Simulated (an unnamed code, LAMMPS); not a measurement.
# Hybrid functionals on liquid Al2O3 at 2363 K (220 atoms), part 2 of 2

Aim: see how levels and forces of liquid Al2O3 at 2363 K (220 atoms) change from semilocal to hybrid functionals, and at what cost.

unnamed code; Kohn-Sham DFT, PBE, PAW (set soft_2), plane waves.

The cell: 88 Al and 132 O. The starting topology of bonds comes from the classical model. Sampling is at Γ alone, for a cell whose shortest periodic width is 14 Å.

So far. Step 10 (Functional B3LYP): Forces differ from the reference by 197 meV/Å r.m.s., 8.2 % of their size; the pressure by -3.3 GPa and the gap by +1.7 eV. It took 69 s and 20 cycles; the reference's time can't be set against it, since the two runs asked for unlike analyses. Step 11 (Functional PBE0, support functions): Forces differ from the reference by 169 meV/Å r.m.s., 7.0 % of their size; the pressure by -5.7 GPa and the gap by +2.1 eV.

### Step 13. The reference in detail

The comparisons rest on this run, so its electronic structure is set out here.

Neighbours are counted within 2.49 Å (O-Al).

Length of the force by element and coordination:

```tsv
element	coordination	atoms	mean length of the force (eV/Å)	spread	least	most
Al	all	88	4.31	2.25	0.562	12.9
Al	3	2	2.99	1.32	1.66	4.31
Al	4	38	4.64	2.31	0.562	12.9
Al	5	43	4.04	2.24	0.787	10.7
Al	6	5	4.70	1.59	2.25	7.04
O	all	132	3.14	1.85	0.299	9.85
O	2	22	3.11	1.57	0.528	6.86
O	3	81	3.33	1.82	0.299	8.96
O	4	29	2.65	2.04	0.487	9.85
```

Löwdin charges by element and coordination (they lack the spilled electrons, 0.043 e an atom on average):

```tsv
element	coordination	atoms	mean charge (e)	spread	least	most
Al	all	88	1.35	0.0403	1.25	1.46
Al	3	2	1.41	0.008	1.40	1.42
Al	4	38	1.36	0.0426	1.30	1.46
Al	5	43	1.33	0.0321	1.25	1.39
Al	6	5	1.32	0.0157	1.29	1.34
O	all	132	-0.828	0.0325	-0.900	-0.762
O	2	22	-0.849	0.0296	-0.900	-0.791
O	3	81	-0.832	0.0287	-0.888	-0.770
O	4	29	-0.798	0.0243	-0.878	-0.762
```

Density of states as counts of states in windows of 1 eV (from the Fermi level), total and the larger projections:

```tsv
from (eV)	to (eV)	total	O p	Al p	Al s
-10	-9	20.4	15.3	1.6	2.9
-9	-8	46.6	35.3	4.0	6.0
-8	-7	79.4	61.3	8.9	6.8
-7	-6	103.8	83.0	12.3	5.3
-6	-5	123.1	103.4	12.9	3.2
-5	-4	133.0	118.0	9.6	1.9
-4	-3	130.0	119.5	6.1	1.1
-3	-2	111.1	104.4	3.6	0.6
-2	-1	39.7	37.6	1.1	0.2
-1	0	4.9	4.7	0.1	0.0
0	1	2.0	0.2	0.3	1.1
1	2	8.0	1.8	2.7	2.0
2	3	18.3	3.5	6.3	5.1
3	4	33.2	6.1	13.2	8.2
4	5	55.2	8.9	24.4	12.8
```

The curve was stored every 0.10 eV, coarse against its broadening of 0.08 eV, so these counts are rough.

Between -23 and -10 eV lie 264 more states.

The levels nearest the highest filled one (over half full), pooled over k-points and spins:

```tsv
level less the highest filled one (eV)	occupation
-0.552	2.00
-0.424	1.99
-0.282	1.99
-0.260	1.99
-0.166	1.98
0	1.96
1.36	0.106
2.15	0.002
2.38	0.001
2.39	0.001
2.65	0
2.88	0
```

Valence density in the ab plane at fractional z = 0.129, with atoms of Al and O within 0.2 Å of it. It is the smooth field of the valence electrons, not physical close to the nuclei.

Values in e/Å³, 13 rows by 16 columns, each cell a mean:
```
3.1 0.9 0.2 1.1 1.6 0.3 0.2 0.4 0.3 0.5 1.1 0.2 0.1 0.2 0.1 0.4
0.1 0.3 0.6 0.1 0.1 1.0 3.3 0.4 0.1 1.2 3.4 0.5 0.1 0.2 1.3 0.5
0.1 0.8 2.0 0.3 0.1 0.5 1.5 0.3 0.1 0.2 0.2 0.1 0.1 0.5 3.6 1.2
0.2 0.2 0.3 0.2 0.1 0.5 1.5 0.3 0.4 0.4 0.1 0.5 2.2 0.7 0.2 0.3
0.4 0.2 2.3 1.6 0.2 1.1 3.8 0.5 0.1 0.1 0.1 0.6 3.3 0.9 0.2 0.7
0.1 0.2 1.6 1.1 0.1 0.1 0.2 0.1 0.3 0.5 0.2 0.1 0.2 0.1 0.0 0.1
0.0 0.1 0.2 0.1 0.0 0.1 0.1 0.1 0.2 0.2 0.1 0.3 0.5 0.1 0.0 0.0
0.1 0.2 1.1 0.6 0.1 0.3 0.4 0.2 0.2 1.1 0.4 0.1 0.2 0.1 0.0 0.1
2.4 0.4 0.4 0.2 0.2 2.5 3.4 0.2 0.4 3.7 1.4 0.4 2.5 1.0 0.1 1.0
0.7 0.3 0.1 0.1 0.1 0.3 0.4 0.1 0.1 0.2 0.2 0.3 1.7 0.7 0.2 0.4
0.3 2.2 1.0 0.1 0.2 0.7 0.4 0.1 0.1 0.1 1.5 1.6 0.2 0.4 2.0 0.7
0.2 0.6 0.4 0.2 0.3 1.0 0.5 0.2 0.2 0.1 1.3 1.4 0.2 0.3 1.1 0.5
2.4 0.6 0.2 1.8 2.8 0.3 0.2 1.8 1.2 0.1 0.1 0.1 0.2 0.2 0.1 0.4
```
Columns run along a (13.6 Å), rows up along b (13.6 Å). Atoms in or near the plane, at fractional coordinates: Al at (0.12, 0.92), Al at (0.79, 0.08), Al at (0.37, 0.97), Al at (0.44, 0.54), Al at (0.07, 0.68), O at (0.77, 0.67), O at (0.59, 0.35), O at (0.90, 0.82), O at (0.25, 0.00), O at (0.39, 0.66), O at (0.37, 0.33), O at (0.39, 0.85), O at (0.02, 0.98), O at (0.17, 0.61).

Electrostatic potential energy in the ab plane at fractional z = 0.129, with atoms of Al and O within 0.2 Å of it. With pseudopotentials it is smooth inside the atoms' cores, unlike the true potential.

Ten even steps from '0' (-35 eV) to '9' (11 eV), each cell a mean:
```
101555576225657755777555689999999999996
766578658889865557888765336999999988999
998656568999984248999895002888899988899
999863589999971007989999655555789830179
999951489888996467667899975675589820069
987777887555689875556899975555788876789
755656775565577566667899998775457655578
757865776554661005889999999970005655567
865554115878884226889999999885248866788
988784004999998655568999997655688999999
999988778999998557657988987555579999999
999877678999998655558999998666789999999
999876668899999876678999999888999999999
999987568899999988767899999999999999999
999987558888986688767842489888899999999
358877889888830049888810069887458999996
136555789999962279999986788883004877784
888666889999998899999999988897558876789
999878888899999999999999998999999988899
897315865678977999999999962379888952489
677536655458844899999999940057666752487
556888755578988999999999987775675588886
557899887558987788557888899975565689987
113888894002755556215656789988777899997
```
Columns run along a (13.6 Å; values clipped at the 3rd and 97th percentile), rows up along b (13.6 Å). Atoms in or near the plane, at fractional coordinates: Al at (0.12, 0.92), Al at (0.79, 0.08), Al at (0.37, 0.97), Al at (0.44, 0.54), Al at (0.07, 0.68), O at (0.77, 0.67), O at (0.59, 0.35), O at (0.90, 0.82), O at (0.25, 0.00), O at (0.39, 0.66), O at (0.37, 0.33), O at (0.39, 0.85), O at (0.02, 0.98), O at (0.17, 0.61).

Mean Löwdin charges: Al +1.35, O -0.83 e (they miss 0.89 % of the electrons, so they add up to more than the cell's charge). The largest share in the top eV of filled states is O p (96 % of the projected weight), and in the lowest eV of empty states Al s (37 % of the projected weight).

### Step 14. Structure statistics

Bonds and neighbours are counted at the geometry of the runs.

Density 2.93 g/cm³, 11.54 Å³ an atom.

Pair distribution functions g(r), in bins of 0.2 Å:

```tsv
r (Å)	total	O-O	O-Al	Al-Al
1.40	0.02	0.00	0.04	0.00
1.60	1.33	0.00	2.75	0.00
1.80	1.97	0.00	4.11	0.00
2.00	0.92	0.00	1.92	0.00
2.20	0.44	0.07	0.86	0.00
2.40	0.58	0.86	0.50	0.22
2.60	1.02	1.98	0.32	0.99
2.80	1.34	2.79	0.31	1.17
3.00	1.25	1.69	0.55	2.33
3.20	0.98	1.18	0.60	1.66
3.40	0.96	0.73	0.82	1.88
3.60	0.98	0.83	1.06	1.06
3.80	0.89	0.52	1.18	0.86
4.00	0.94	0.60	1.34	0.54
4.20	1.01	0.57	1.46	0.68
4.40	1.17	0.87	1.58	0.58
4.60	0.89	0.95	0.90	0.74
4.80	0.97	1.12	0.87	0.93
5.00	1.04	1.26	0.89	1.03
5.20	1.03	1.38	0.73	1.16
5.40	1.01	1.27	0.77	1.15
5.60	1.04	1.13	0.91	1.25
5.80	0.95	0.91	0.89	1.27
6.00	0.96	0.91	1.00	0.99
6.20	0.96	0.81	1.03	1.08
6.40	0.95	0.77	1.16	0.74
6.60	0.98	0.84	1.14	0.84
```

Bonds by pair of elements; cutoffs follow the first minimum of g(r), held within bounds set by covalent radii, and pairs that aren't listed don't count as bonded:

```tsv
pair A-B	cutoff (Å)	bonds	mean length (Å)	spread (Å)	shortest (Å)	B about A	A about B
O-Al	2.49	403	1.90	0.23	1.50	3.05	4.58
```

How many atoms have how many bonded neighbours:

```tsv
element	mean	2	3	4	5	6
Al	4.58	0	2	38	43	5
O	3.05	22	81	29	0	0
```

Oxygen atoms by the number of network formers (Si, P, Ge, B, Al, As, Ga) bound to them:

```tsv
network formers bound to O	O atoms	per cent
0	0	0
1	0	0
2	22	16.7
3	81	61.4
4	29	22
```

Network units: each former by its oxygen neighbours and how many of them bridge to another former:

```tsv
former	O neighbours	bridging O	atoms
Al	3	3	2
Al	4	4	38
Al	5	5	43
Al	6	6	5
```

Rings of the network by King's shortest-path rule, up to 12 atoms, one path for each pair of neighbours; H, halogens, alkali and alkaline-earth atoms are left out, and the last column divides by all other atoms, bonded or not:

```tsv
ring size (atoms)	rings	per network atom
4	85	0.386
6	162	0.736
8	199	0.905
10	46	0.209
12	2	0.009
```

For some of the pairs, g(r) has its first main peak near 2.8 Å (O-O), 1.7 Å (O-Al) and 3.1 Å (Al-Al). Counting bonds as in the table, 49 % of Al atoms have 5 and 61 % of O atoms have 3 bonded neighbours. 17 % of the oxygens bridge two formers (Al) and 0 % are non-bridging; 61 % join three; 22 % join four. The commonest Al unit has 5 oxygens, 5 of them shared with other formers (43 of 88 atoms). Rings of 8 atoms are the most common (40 % of those counted); sizes run from 4 to 12, where the search stops.

The surroundings of O90, which has 2 bonded neighbours where the commonest count for O is 3, nearest first, numbered as they follow in the input and with coordinates relative to it.

```tsv
atom	x	y	z	distance (Å)	bonds	Löwdin charge (e)	Fx	Fy	Fz (eV/Å)
O90	0.00	0.00	0.00	0.00	2	-0.88	1.90	-2.11	2.75
Al70	-1.04	0.54	-1.09	1.60	4	1.39	-0.13	-11.57	-5.72
Al3	1.74	-0.09	0.38	1.78	5	1.29	0.35	-1.87	2.75
O204	-1.14	2.00	-0.77	2.43	4	-0.88	-1.77	5.58	-1.74
O216	0.67	0.67	-2.32	2.51	4	-0.77	-0.76	0.88	-0.66
O197	1.24	-1.86	1.39	2.63	4	-0.78	0.95	-0.67	1.30
O135	2.24	1.53	0.15	2.72	2	-0.81	-1.31	0.73	-1.00
Al2	0.55	2.47	-1.46	2.92	5	1.33	0.83	1.57	-0.90
```

The column of bonds counts only the pairs O-Al within 2.49 Å; other neighbours, such as metal atoms beside each other in a compound, aren't counted, and periodic images can show an atom twice.

### Step 15. Outcome

| Property | Result |
| --- | --- |
| free energy per atom | -556.3555 eV/atom |
| pressure | 8.269 GPa |
| r.m.s. force component | 2.413 eV/Å |
| gap (highest filled to lowest empty level) | 1.359 eV |
| wall time of the 9 DFT runs | 6.1 min |

In words: In order of size, the gap is 1.29 eV (LDA), 1.31 eV (PBEsol), 1.36 eV (PBE), 1.81 eV (r2SCAN), 2.70 eV (HSE06), 3.09 eV (B3LYP) and 3.44 eV (PBE0). Among the changes of functional, dispersion, potentials or spin set against this reference that can be judged, functional B3LYP moves the forces most, by 197 meV/Å r.m.s. (8.2 %). Left aside here: functional HSE06, support functions (166 meV/Å) and functional PBE0, support functions (169 meV/Å). The gap changes by +1.34 eV with HSE06.

The highest filled and lowest empty levels lie 1.36 eV apart (at Γ alone), but 2 levels are partly filled, by over 2 %, under the smearing. Counting bonds as in the table, 49 % of Al atoms have 5 and 61 % of O atoms have 3 bonded neighbours. 17 % of the oxygens bridge two formers (Al) and 0 % are non-bridging; 61 % join three; 22 % join four.

What to keep in mind: The force components of 2.4 eV/Å r.m.s. hold both thermal displacement and the mismatch between the potential that made the cell and DFT. The pressure of 8.3 GPa is that of one thermal frame, in which the classical model's bond lengths enter as well as the volume, without the kinetic term.

Measured cost of this study's runs, whether or not they are used above (Al2O3, 220 atoms), on shared hosts:

| program | run | level | k-mesh | cutoff | hardware | wall time |
| --- | --- | --- | --- | --- | --- | --- |
| unnamed code | SCF and DOS | PBE | 1×1×1 | 420 eV | 1 × NVIDIA H100 80GB HBM3 with 10 threads of AMD EPYC 7R13 (Zen 3) | 5.2 s |
| unnamed code | SCF and DOS | HSE06 | 1×1×1 | 420 eV | 1 × NVIDIA H100 80GB HBM3 with 10 threads of AMD EPYC 7R13 (Zen 3) | 73 s |
| unnamed code | SCF and DOS | r2SCAN | 1×1×1 | 500 eV | 1 × NVIDIA H100 80GB HBM3 with 10 threads of AMD EPYC 7R13 (Zen 3) | 5.2 s |
| unnamed code | SCF and DOS | LDA | 1×1×1 | 420 eV | 1 × NVIDIA H100 80GB HBM3 with 10 threads of AMD EPYC 7R13 (Zen 3) | 3.9 s |
| unnamed code | SCF and DOS | HSE06, medium-accuracy support functions | 1×1×1 | 464 eV | 1 × NVIDIA H100 80GB HBM3 with 10 threads of AMD EPYC 7R13 (Zen 3) | 21 s |
| unnamed code | SCF and DOS | PBE0 | 1×1×1 | 420 eV | 1 × NVIDIA H100 80GB HBM3 with 10 threads of AMD EPYC 7R13 (Zen 3) | 76 s |
| unnamed code | SCF and DOS | PBEsol | 1×1×1 | 420 eV | 1 × NVIDIA H100 80GB HBM3 with 10 threads of AMD EPYC 7R13 (Zen 3) | 3.5 s |
| unnamed code | SCF and DOS | B3LYP | 1×1×1 | 420 eV | 1 × NVIDIA H100 80GB HBM3 with 10 threads of AMD EPYC 7R13 (Zen 3) | 69 s |
| unnamed code | SCF and DOS | PBE0, medium-accuracy support functions | 1×1×1 | 464 eV | 1 × NVIDIA H100 80GB HBM3 with 10 threads of AMD EPYC 7R13 (Zen 3) | 1.8 min |

[Logs are printed without paths, hosts, clocks, repeated set-up lines and the standing remarks that a program may print on its own settings, such as how far it seeks lower states.]

[Hosts, paths, dates, database ids (printed as entryN), source tags and the programs' standing remarks are cut or masked in the printed files.]
